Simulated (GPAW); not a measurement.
Some values are withheld and marked by numbers in brackets.

Cl-GaAs-Cl chair monolayer in an electric field. The cell holds 4 atoms: 2 Cl, 1 As and 1 Ga. Cell: a = 4.203 Å, b = 4.203 Å, c = 19.104 Å, α = 90.0°, β = 90.0°, γ = 120.0°. Vacuum lies along c. The calculation used GPAW, PAW setups; slab in vacuum (and 2 further levels or steps) in GPAW 26.7.0, with mode pw, cutoff 400 eV, PBE, k mesh (9, 9), fermi-dirac smearing, smearing width 0.05 eV, nbands 200, dipole on, probe 4.8 Å, vac 7 Å in one of its runs. The work function, upper and lower face (Fermi level placed in the gap by the smearing) is 6.778 and 5.766 eV. The ionisation energy from the upper face (highest filled level on the mesh) is 7.16 eV and the electron affinity from the upper face (lowest empty Kohn-Sham level on the mesh) is 6.45 eV. The dipole along the normal is -0.0857 e Å and the induced dipole per field is [1]. The out-of-plane polarisability per area, α/(ε0 A) is 5.73 Å. It took 9 runs, 16 min in all on 1 thread of Arm Neoverse V1, shared host (the runs of this entry). The levels nearest the Fermi level on the mesh lie 0.705 eV apart, so the slab is gapped there: the smearing puts the Fermi level inside the gap, and from either face the ionisation energy is the work function plus 0.38 eV. Both are Kohn-Sham levels on the mesh, and semilocal gaps are too small, so the affinity tends to come out too large and the ionisation energy too small. The relaxation of atoms and cell ran in a fully periodic cell without the dipole layer, so the atoms of this polar layer felt a small spurious field. The layer's cell and atoms come from the relaxation; spin-orbit coupling and temperature are left out.

```xyz
4
Lattice="4.2030 0.0000 0.0000 -2.1015 3.6399 0.0000 0.0000 0.0000 19.1044" Properties=species:S:1:pos:R:3
Cl    2.1015    1.2133    7.0000
As    2.1015    1.2133    9.1969
Ga    0.0000    2.4266    9.9185
Cl    0.0000    2.4266   12.1044
```

Q: Give the missing entries.

[1] induced dipole per field (Cl-GaAs-Cl chair monolayer): 0.485 e Å per V/Å. The field induces 0.485 e Å per V/Å, a polarisable thickness α/(ε0 A) of 5.73 Å beside 5.10 Å between the outermost nuclei. A perfect conductor would give the distance between its two image planes; a dielectric of thickness t gives t(1 - 1/ε).

[Logs are printed without paths, hosts, clocks, repeated set-up lines and the standing remarks that a program may print on its own settings, such as how far it seeks lower states.]

[Hosts, paths, dates, database ids (printed as entryN), source tags and the programs' standing remarks are cut or masked in the printed files.]
